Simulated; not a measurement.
## Simulated STM of Ag(221)

Aim: Tersoff-Hamann images and vacuum spectra of Ag(221).

Program: an electronic-structure code. Level of theory: plane-wave DFT, PBEsol, built-in PAW, in the first sound run; inputs show where later runs differ. Results are calculated unless marked as measured.

## 1. Starting point

The cell holds 14 atoms: 14 Ag. Its edges and angles: a = 2.892 Å, b = 8.676 Å, c = 25.862 Å, α = 90.0°, β = 90.0°, γ = 90.0°. Vacuum lies along c.

## 2. Relaxation

The structure is relaxed first, because levels and dipoles at a surface follow the positions of the outer atoms.

input.yaml reads:

```yaml
crystal:
  lattice:
    - [2.89206674, 0.0, 0.0]
    - [0.0, 8.67620021, 0.0]
    - [0.0, 0.0, 25.8616666667]
  atoms:
    - { symbol: Ag, position: [0.5, 0.83333333, 0.3286717793] }
    - { symbol: Ag, position: [0.0, 0.11111111, 0.3550299671] }
    - { symbol: Ag, position: [0.5, 0.38888889, 0.3813881549] }
    - { symbol: Ag, position: [0.0, 0.66666667, 0.4077463427] }
    - { symbol: Ag, position: [0.5, 0.94444444, 0.4341045305] }
    - { symbol: Ag, position: [0.0, 0.22222222, 0.4604627183] }
    - { symbol: Ag, position: [0.5, 0.5, 0.4868209061] }
    - { symbol: Ag, position: [0.0, 0.77777778, 0.5131790939] }
    - { symbol: Ag, position: [0.5, 0.05555556, 0.5395372817] }
    - { symbol: Ag, position: [0.0, 0.33333333, 0.5658954695] }
    - { symbol: Ag, position: [0.5, 0.61111111, 0.5922536573] }
    - { symbol: Ag, position: [0.0, 0.88888889, 0.6186118451] }
    - { symbol: Ag, position: [0.5, 0.16666667, 0.6449700329] }
    - { symbol: Ag, position: [0.0, 0.44444444, 0.6713282207] }
kpoints:
  mp_grid: { grid: [10, 4, 1] }
hamiltonian:
  xc: pbesol
scf:
  occupations: { method: fermi_dirac, width: 0.1 }
  convergence: { dr2_threshold: 1.0e-08 }
efield:
  axis: 3
  dipole_correction: true
  ramp_position: 0.97
  ramp_width: 0.06
relax:
  f_tol: 0.015
  max_steps: 90
  constraints: [{ sites: [0, 1, 2, 3] }]
output:
  write_potential: true
  write_density: true
  volumetric_format: npy
```

Command:

```
$ dft run input.yaml --threads 8 --pin off --max-ram 12288MiB --backend cpu --events-out ev --progress --plain --runs-dir out
```

Numbers of over 12 decimals in the logs are rounded to 6 here.

Output:

```text
Engine: dft, aarch64-unknown-linux-gnu
Pseudopotentials: kind: paw
Pseudopotential: Ag, paw, valence charge 19, recommended cutoff 420 eV (normal), Ag.paw
Functional definition: PBEsol
  exchange = pbesol_x
  correlation = pbesol_c
Crystal: 14 atoms, lattice volume = 648.925 Å³
Basis set: ecut = 420 eV, 12699 PW (Γ), exchange–correlation on 40×120×360 points (8 copies of the dense FFT grid, shifted against one another)
Bands: 160, of which v1, the nominal top of the filled ones, is band 133 counted from 1 (132 counted from 0)
Symmetry: 2 space group operations
k-points: 18 of 40 (time reversal used)
Non-local potential: Ag, projectors of the file, l = 0: 3, l = 1: 2, l = 2: 2, l = 3: 1
PAW form: soft (Blöchl's): semilocal exchange-correlation on the pseudo side does not see the compensation charge
PAW frozen core: Ag, regenerated for the run's functional, and the local potential with it (the file was generated under x = pbe(κ = 0.804, μ = 0.219515), c = pbe(β = 0.066725))
PAW one-centre angular grid: Ag, 590 points (default); XC on 64 Gauss nodes
Initial density: superposition of atomic densities (neutral atoms: chi_scale 0, normalization atom), corrected by the library's trained network
Initial wavefunctions: pseudopotential atomic-orbital guess
Functional: x = pbesol(κ = 0.804, μ = 0.123457), c = pbesol(β = 0.046)
SCF iter   1: F=—  HF=-105307.824692 eV  |F-HF|=—  |Δ(HF+E_count)|=         —  Δρ=5.35e-3  dr2=1.96e-1  ethr=1.77e-3  p=-0.000 e·Å  D=-7.75e-10 V/Å  ΔV_dip=0.00 eV  dr2_dipole=2.89e-10  V_vac-E_F(+/−)=4.37/4.37 eV  ⟨swp⟩=6.8  Hψ=11405  notcnv=0  defer=200
efield: sawtooth ramp at fractional position 0.9700 (set: `efield.ramp_position`, or a place that a band, a saddle search or an elastic batch's reference lends), width 0.0600; the density the first Hamiltonian is built on has a dipole p = -0.000 e·Å; the dipole correction subtracts the counter field D = -7.75e-10 V/Å, which shifts the + side's vacuum level by +0.00 eV against the − side's; the planar-averaged density in the ramp window peaks in size at 1.3e-6 e/Å³
preconditioner: auto → LDOS  [metal: Δε(μ)=0.083 eV  Ē_g=8.967 eV  σ=0.100 eV  W_gap=0.20  n_scr=134 (ndim 8)  ℏωp=18.1 eV  f_vac=0.585  D(μ)=4.46/eV (n_scr^D=22)  β→1.0]
SCF iter   2: F=—  HF=-105307.891920 eV  |F-HF|=—  |Δ(HF+E_count)|=   6.72e-2  Δρ=8.31e-3  dr2=3.59e-1  ethr=7.38e-5  p=0.000 e·Å  D=3.26e-6 V/Å  ΔV_dip=-0.00 eV  dr2_dipole=1.58e-7  V_vac-E_F(+/−)=4.41/4.41 eV  ⟨swp⟩=2.5  Hψ=5979  notcnv=0  defer=253
SCF iter   3: F=—  HF=-105307.785921 eV  |F-HF|=—  |Δ(HF+E_count)|=   1.06e-1  Δρ=7.63e-4  dr2=3.11e-3  ethr=7.38e-5  p=0.000 e·Å  D=1.25e-6 V/Å  ΔV_dip=-0.00 eV  dr2_dipole=8.52e-9  V_vac-E_F(+/−)=4.38/4.38 eV  ⟨swp⟩=2.1  Hψ=5112  notcnv=0  defer=253
SCF iter   4: F=—  HF=-105307.784676 eV  |F-HF|=—  |Δ(HF+E_count)|=   1.25e-3  Δρ=9.42e-5  dr2=9.16e-5  ethr=1.17e-6  p=-0.000 e·Å  D=-1.49e-6 V/Å  ΔV_dip=0.00 eV  dr2_dipole=5.68e-12  V_vac-E_F(+/−)=4.38/4.38 eV  ⟨swp⟩=3.9  Hψ=6927  notcnv=0  defer=252
SCF iter   5: F=—  HF=-105307.784750 eV  |F-HF|=—  |Δ(HF+E_count)|=   7.44e-5  Δρ=4.23e-5  dr2=1.14e-5  ethr=3.44e-8  p=0.000 e·Å  D=1.76e-6 V/Å  ΔV_dip=-0.00 eV  dr2_dipole=8.94e-11  V_vac-E_F(+/−)=4.38/4.38 eV  ⟨swp⟩=2.1  Hψ=4214  notcnv=0  defer=252
SCF iter   6: F=—  HF=-105307.784318 eV  |F-HF|=—  |Δ(HF+E_count)|=   4.32e-4  Δρ=1.23e-5  dr2=1.06e-6  ethr=4.28e-9  p=-0.000 e·Å  D=-6.10e-7 V/Å  ΔV_dip=0.00 eV  dr2_dipole=1.99e-11  V_vac-E_F(+/−)=4.38/4.38 eV  ⟨swp⟩=2.1  Hψ=4532  notcnv=0  defer=248
SCF iter   7: F=—  HF=-105307.784318 eV  |F-HF|=—  |Δ(HF+E_count)|=   1.28e-8  Δρ=3.40e-6  dr2=9.26e-8  ethr=4.00e-10  p=0.000 e·Å  D=5.05e-7 V/Å  ΔV_dip=-0.00 eV  dr2_dipole=5.32e-13  V_vac-E_F(+/−)=4.38/4.38 eV  ⟨swp⟩=2.7  Hψ=4545  notcnv=0  defer=248
SCF iter   8: F=—  HF=-105307.784318 eV  |F-HF|=—  |Δ(HF+E_count)|=   7.24e-8  Δρ=1.05e-6  dr2=1.25e-8  ethr=3.76e-12  p=0.000 e·Å  D=1.44e-8 V/Å  ΔV_dip=-0.00 eV  dr2_dipole=5.71e-14  V_vac-E_F(+/−)=4.38/4.38 eV  ⟨swp⟩=9.1  Hψ=18259  notcnv=0
SCF iter   9: F=-105307.784318 eV  HF=-105307.784318 eV  |F-HF|=3.25e-9  |Δ(HF+E_count)|=   1.86e-8  Δρ=4.54e-7  dr2=1.69e-9  ethr=3.76e-12  p=0.000 e·Å  D=1.19e-7 V/Å  ΔV_dip=-0.00 eV  dr2_dipole=3.98e-16  V_vac-E_F(+/−)=4.38/4.38 eV  ⟨swp⟩=8.1  Hψ=16303  notcnv=0
SCF 1 converged in 9 iterations: F = -105307.784318 eV  dr2 = 1.69e-9
  greatest PAW one-centre occupation: 1.001 electrons in one spin orbital (limit 2), on the Ag atom at site 3 (counted from 0), in its partial waves of l = 0
relax step   1: F+E_penalty+E_count = -105307.78431822 eV  Δ(F+E_penalty+E_count) = +0.000e0 eV  max|allowed force component| = 5.035e-1 eV/Å  Δτ_max = 0.0000 Å  (9 SCF iters, accepted)
Initial density: handed on by an earlier stage of this run
Initial wavefunctions: those handed on with the density
iter 1 solved again at ethr=3.40e-5 eV; its pass at ethr=3.10e-3 eV (dr2=9.03e-2 eV) is discarded
SCF iter   1: F=—  HF=-105307.895061 eV  |F-HF|=—  |Δ(HF+E_count)|=         —  Δρ=3.23e-3  dr2=7.29e-2  ethr=3.40e-5  p=0.000 e·Å  D=8.71e-8 V/Å  ΔV_dip=-0.00 eV  dr2_dipole=6.85e-4  V_vac-E_F(+/−)=4.36/4.36 eV  ⟨swp⟩=2.0  Hψ=10924  notcnv=0  defer=253
efield: sawtooth ramp at fractional position 0.9700 (set: `efield.ramp_position`, or a place that a band, a saddle search or an elastic batch's reference lends), width 0.0600; the density the first Hamiltonian is built on has a dipole p = 0.000 e·Å; the dipole correction subtracts the counter field D = 8.71e-8 V/Å, which shifts the + side's vacuum level by -0.00 eV against the − side's; the planar-averaged density in the ramp window peaks in size at 4.2e-7 e/Å³
preconditioner: auto → LDOS  [metal: Δε(μ)=0.046 eV  Ē_g=9.069 eV  σ=0.100 eV  W_gap=0.11  n_scr=134 (ndim 8)  ℏωp=18.1 eV  f_vac=0.590  D(μ)=4.22/eV (n_scr^D=22)  β→1.0]
SCF iter   2: F=—  HF=-105307.897056 eV  |F-HF|=—  |Δ(HF+E_count)|=   1.99e-3  Δρ=3.57e-3  dr2=9.50e-2  ethr=2.74e-5  p=-0.012 e·Å  D=-3.43e-3 V/Å  ΔV_dip=0.09 eV  dr2_dipole=5.21e-3  V_vac-E_F(+/−)=4.45/4.37 eV  ⟨swp⟩=2.2  Hψ=5114  notcnv=0  defer=253
SCF iter   3: F=—  HF=-105307.871717 eV  |F-HF|=—  |Δ(HF+E_count)|=   2.53e-2  Δρ=6.05e-4  dr2=3.12e-3  ethr=2.74e-5  p=-0.002 e·Å  D=-4.32e-4 V/Å  ΔV_dip=0.01 eV  dr2_dipole=3.75e-4  V_vac-E_F(+/−)=4.38/4.36 eV  ⟨swp⟩=2.0  Hψ=4917  notcnv=0  defer=253
[...]
SCF 3 converged in 9 iterations: F = -105307.888371 eV  dr2 = 3.02e-9
relax step   3: F+E_penalty+E_count = -105307.88837055 eV  Δ(F+E_penalty+E_count) = -1.747e-2 eV  max|allowed force component| = 3.060e-2 eV/Å  Δτ_max = 0.1063 Å  (9 SCF iters, accepted)
SCF iter   1: F=—  HF=-105307.889811 eV  |F-HF|=—  |Δ(HF+E_count)|=         —  Δρ=5.01e-4  dr2=1.57e-3  ethr=6.10e-6  p=-0.005 e·Å  D=-1.48e-3 V/Å  ΔV_dip=0.04 eV  dr2_dipole=2.05e-5  V_vac-E_F(+/−)=4.38/4.35 eV  ⟨swp⟩=3.0  Hψ=5530  notcnv=0  defer=270
efield: sawtooth ramp at fractional position 0.9700 (set: `efield.ramp_position`, or a place that a band, a saddle search or an elastic batch's reference lends), width 0.0600; the density the first Hamiltonian is built on has a dipole p = -0.005 e·Å; the dipole correction subtracts the counter field D = -1.48e-3 V/Å, which shifts the + side's vacuum level by +0.04 eV against the − side's; the planar-averaged density in the ramp window peaks in size at 5.6e-7 e/Å³
preconditioner: auto → LDOS  [metal: Δε(μ)=0.004 eV  Ē_g=9.127 eV  σ=0.100 eV  W_gap=0.01  n_scr=134 (ndim 8)  ℏωp=18.1 eV  f_vac=0.594  D(μ)=4.11/eV (n_scr^D=22)  β→1.0]
SCF iter   2: F=—  HF=-105307.889528 eV  |F-HF|=—  |Δ(HF+E_count)|=   2.83e-4  Δρ=4.13e-4  dr2=2.02e-3  ethr=5.90e-7  p=-0.004 e·Å  D=-1.16e-3 V/Å  ΔV_dip=0.03 eV  dr2_dipole=4.28e-4  V_vac-E_F(+/−)=4.38/4.35 eV  ⟨swp⟩=2.9  Hψ=6027  notcnv=0  defer=270
SCF iter   3: F=—  HF=-105307.889151 eV  |F-HF|=—  |Δ(HF+E_count)|=   3.77e-4  Δρ=8.49e-5  dr2=6.30e-5  ethr=5.90e-7  p=-0.005 e·Å  D=-1.50e-3 V/Å  ΔV_dip=0.04 eV  dr2_dipole=1.07e-5  V_vac-E_F(+/−)=4.38/4.35 eV  ⟨swp⟩=2.1  Hψ=4146  notcnv=0  defer=270
SCF iter   4: F=—  HF=-105307.889225 eV  |F-HF|=—  |Δ(HF+E_count)|=   7.41e-5  Δρ=9.69e-5  dr2=5.32e-5  ethr=2.37e-8  p=-0.005 e·Å  D=-1.47e-3 V/Å  ΔV_dip=0.04 eV  dr2_dipole=5.40e-8  V_vac-E_F(+/−)=4.38/4.34 eV  ⟨swp⟩=2.8  Hψ=5725  notcnv=0  defer=270
SCF iter   5: F=—  HF=-105307.889192 eV  |F-HF|=—  |Δ(HF+E_count)|=   3.25e-5  Δρ=3.67e-5  dr2=8.19e-6  ethr=2.00e-8  p=-0.005 e·Å  D=-1.49e-3 V/Å  ΔV_dip=0.04 eV  dr2_dipole=1.03e-8  V_vac-E_F(+/−)=4.38/4.34 eV  ⟨swp⟩=2.0  Hψ=4734  notcnv=0  defer=270
SCF iter   6: F=—  HF=-105307.888788 eV  |F-HF|=—  |Δ(HF+E_count)|=   4.04e-4  Δρ=9.11e-6  dr2=4.63e-7  ethr=3.08e-9  p=-0.005 e·Å  D=-1.50e-3 V/Å  ΔV_dip=0.04 eV  dr2_dipole=2.52e-9  V_vac-E_F(+/−)=4.38/4.34 eV  ⟨swp⟩=2.0  Hψ=4869  notcnv=0  defer=270
SCF iter   7: F=—  HF=-105307.888788 eV  |F-HF|=—  |Δ(HF+E_count)|=   1.21e-7  Δρ=1.63e-6  dr2=1.61e-8  ethr=1.74e-10  p=-0.005 e·Å  D=-1.50e-3 V/Å  ΔV_dip=0.04 eV  dr2_dipole=6.44e-12  V_vac-E_F(+/−)=4.38/4.34 eV  ⟨swp⟩=2.0  Hψ=4955  notcnv=0  defer=270
SCF iter   8: F=-105307.888788 eV  HF=-105307.888788 eV  |F-HF|=4.37e-11  |Δ(HF+E_count)|=  9.02e-10  Δρ=3.96e-7  dr2=1.01e-9  ethr=3.76e-12  p=-0.005 e·Å  D=-1.50e-3 V/Å  ΔV_dip=0.04 eV  dr2_dipole=9.30e-12  V_vac-E_F(+/−)=4.38/4.34 eV  ⟨swp⟩=8.6  Hψ=16927  notcnv=0
SCF 4 converged in 8 iterations: F = -105307.888788 eV  dr2 = 1.01e-9
relax step   4: F+E_penalty+E_count = -105307.88878826 eV  Δ(F+E_penalty+E_count) = -4.177e-4 eV  max|allowed force component| = 1.400e-2 eV/Å  Δτ_max = 0.0166 Å  (8 SCF iters, accepted)
NSCF: frozen V_eff on 18 k-points
the band table was solved once a step of the walk had ended and its energy, with any forces and stress, was formed, with the checks that follow a solve (13891 applications of the Hamiltonian). They found nothing against the state; the energy, forces and stress were not computed again (output.eigenvalues in the input reference)
WARN: The output density's exchange-correlation potential varies sharply where the density is thin. Do not read a vacuum level from v_tot or v_xc, or from such a field of the output density. On a cell that repeats whose density bears no net charge and no dipole along the vacuum's axis use v_es (v_loc + v_h of the components); under efield.dipole_correction with no amplitude use v_es + v_field, which holds any externa [...]
SCF converged after 8 iterations
Free energy (F): -105307.888788 eV
Harris-Foulkes:  -105307.888788 eV  (|F-HF|=4.37e-11)
Internal energy: -105307.752901 eV  (E = F + TS)
E sigma→0 (E₀):  -105307.820845 eV
Entropy (-TS):   -0.135887 eV (-9.706 meV/atom)
Fermi energy:    3.581475 eV
Dipole field:    D = -0.001500 V/Å  (p = -0.005381 e·Å, saw-weighted, corrected)
Work function:   Φ+ = 4.3833 eV   Φ− = 4.3445 eV
Levels:          The Fermi level and band energies are counted from a zero that moves with the ramp; work functions are not
--- Per-component energies (eV) ---
  E_band       = -6906.417363
  E_kinetic    = 7381.477394
  E_local      = -481823.772686  (includes V_loc(G=0)·N_el)
  E_nonlocal   = 1159.220321
  E_hartree    = 237706.922241
  E_xc         = -2565.292462
  E_vxc        = -3272.524004  (∫ρ·V_xc dr)
  E_paw        = -53688.113635  (= ΣΔE_a)
  E_vpaw       = -5764.635077  (= ΣTr[D̂ρ^β])
  E_aug_tail   = 0.004162  (compensation charges beyond the density's cutoff)
  E_efield     = 0.000004  (sawtooth field / dipole correction)
  E_vefield    = -0.032442  (∫n·V_field dr)
  E_ewald      = 186517.283412
  E_core_change = 4.518347  (= ΣΔE_core)
  E_smearing   = -0.135887  (= −TS)
  E_closure    = -0.000000  (closes the sum)
  Σ components = -105307.888788   (vs F -105307.888788, Δ=0.00e0)
--- Forces (eV/Å), atoms counted from 1 ---
  atom   1  Ag     0.00000000     0.11991877     0.42931742
  atom   2  Ag     0.00000000    -0.02614636     0.00349963
  atom   3  Ag    -0.00000000     0.00228828    -0.03937377
  atom   4  Ag    -0.00000000    -0.09855834    -0.36971590
  atom   5  Ag    -0.00000000     0.00186655     0.01399013
  atom   6  Ag    -0.00000000     0.00260547    -0.00334412
  atom   7  Ag    -0.00000000     0.00277908    -0.00738502
  atom   8  Ag    -0.00000000    -0.00724615    -0.01400361
  atom   9  Ag     0.00000000    -0.00349790    -0.00554399
  atom  10  Ag     0.00000000     0.00573961    -0.00903851
  atom  11  Ag     0.00000000     0.00598600    -0.00144109
  atom  12  Ag     0.00000000    -0.00294522    -0.00308048
  atom  13  Ag     0.00000000    -0.00579786     0.00658857
  atom  14  Ag    -0.00000000     0.00300089    -0.00045524
  max |Σ_I F_I| component: 1.40e-5 eV/Å
--- Band table (eV; the first three rows and the last of 18) ---
  k-point 0: bands = [... 129 lower, 0.8263, 0.9082, 0.9122, 1.1354, 1.9395, 2.7043, 3.1838, 3.9458, ... 23 higher]
  k-point 1: bands = [... 129 lower, 0.8269, 0.8631, 1.1539, 1.6382, 1.9881, 2.6605, 3.5801, 3.8628, ... 23 higher]
  k-point 2: bands = [... 129 lower, 0.8195, 0.8281, 1.3256, 2.5444, 2.6697, 2.9396, 3.0009, 3.1476, ... 23 higher]
  k-point 17: bands = [... 129 lower, 3.4176, 4.2237, 4.2274, 4.2763, 4.2878, 5.1558, 5.1907, 5.8273, ... 23 higher]
--- Relaxed structure (4 steps of the walk, 4 accepted, 0 SCFs on fresh bases) ---
  F+E_penalty+E_count = -105307.88878826 eV   max|allowed force component| = 1.400e-2 eV/Å
  atoms:
    - { symbol: Ag, position: [0.5, 0.83333333, 0.3286717793] }
    - { symbol: Ag, position: [0.0, 0.11111111, 0.355030] }
    - { symbol: Ag, position: [0.5, 0.388889, 0.381388] }
    - { symbol: Ag, position: [0.0, 0.666667, 0.4077463427] }
    - { symbol: Ag, position: [0.5, 0.942908, 0.432288] }
    - { symbol: Ag, position: [-2.379632980827696e-18, 0.222337, 0.458066] }
    - { symbol: Ag, position: [0.5, 0.502788, 0.484702] }
    - { symbol: Ag, position: [-2.1475133326399815e-18, 0.778310, 0.511016] }
    - { symbol: Ag, position: [0.5, 0.056434, 0.534881] }
    - { symbol: Ag, position: [-5.9000275512123545e-18, 0.335705, 0.559953] }
    - { symbol: Ag, position: [0.5, 0.618332, 0.590226] }
    - { symbol: Ag, position: [-4.902531221337952e-18, 0.892847, 0.613674] }
    - { symbol: Ag, position: [0.5, 0.164836, 0.637734] }
    - { symbol: Ag, position: [-1.0640827232372719e-17, 0.435920, 0.660610] }
```

It took 3.7 min on 8 threads of Arm Neoverse N1, shared host; peak memory 4.2 GiB; 29 min of CPU time.

Step by step:

| step | energy less that of the first step (eV) | largest force component (eV/Å) |
| --- | --- | --- |
| 1 | 0.0000 | 0.5035 |
| 2 | -0.0866 | 0.1113 |
| 3 | -0.1041 | 0.0306 |
| 4 | -0.1045 | 0.0140 |

Forces are held to the 2 operations that the run works with; a distortion that breaks them can't arise in this run.

The atoms that moved most (Å):

| atom | dx | dy | dz | length |
| --- | --- | --- | --- | --- |
| Ag14 | 0.000 | -0.074 | -0.277 | 0.287 |
| Ag13 | 0.000 | -0.016 | -0.187 | 0.188 |
| Ag10 | 0.000 | 0.021 | -0.154 | 0.155 |
| Ag12 | 0.000 | 0.034 | -0.128 | 0.132 |
| Ag9 | 0.000 | 0.008 | -0.120 | 0.121 |
| Ag11 | 0.000 | 0.063 | -0.052 | 0.082 |
| Ag6 | 0.000 | 0.001 | -0.062 | 0.062 |
| Ag7 | 0.000 | 0.024 | -0.055 | 0.060 |

The relaxed structure:

```cif
data_structure
_symmetry_space_group_name_H-M 'P 1'
_symmetry_Int_Tables_number 1
_cell_length_a 2.8921
_cell_length_b 8.6762
_cell_length_c 25.8617
_cell_angle_alpha 90.000
_cell_angle_beta 90.000
_cell_angle_gamma 90.000
_cell_volume 648.92
loop_
_atom_site_label
_atom_site_type_symbol
_atom_site_fract_x
_atom_site_fract_y
_atom_site_fract_z
_atom_site_occupancy
Ag1 Ag 0.50000 0.83333 0.32867 1
Ag2 Ag 0.00000 0.11111 0.35503 1
Ag3 Ag 0.50000 0.38889 0.38139 1
Ag4 Ag 0.00000 0.66667 0.40775 1
Ag5 Ag 0.50000 0.94291 0.43229 1
Ag6 Ag 0.00000 0.22234 0.45807 1
Ag7 Ag 0.50000 0.50279 0.48470 1
Ag8 Ag 0.00000 0.77831 0.51102 1
Ag9 Ag 0.50000 0.05643 0.53488 1
Ag10 Ag 0.00000 0.33570 0.55995 1
Ag11 Ag 0.50000 0.61833 0.59023 1
Ag12 Ag 0.00000 0.89285 0.61367 1
Ag13 Ag 0.50000 0.16484 0.63773 1
Ag14 Ag 0.00000 0.43592 0.66061 1
```

This step gave:

```yaml
energy_at_zero_smearing: -105307.8208 eV
work_function_upper_face: 4.383 eV
work_function_lower_face: 4.344 eV
dipole_along_the_normal: -0.005381 e·Å
step_between_the_vacuum_levels: 0.03879 eV
```

The relaxation took 4 steps and lowered the energy by 0.10 eV; the largest force on the free atoms ends at 0.014 eV/Å.

The work function of the upper face is 4.38 eV.

(Part 1 of 3 ends here.)

[Logs are printed without paths, hosts, clocks, repeated set-up lines and the standing remarks that a program may print on its own settings, such as how far it seeks lower states.]

[Hosts, paths, dates, database ids (printed as entryN), source tags and the programs' standing remarks are cut or masked in the printed files.]
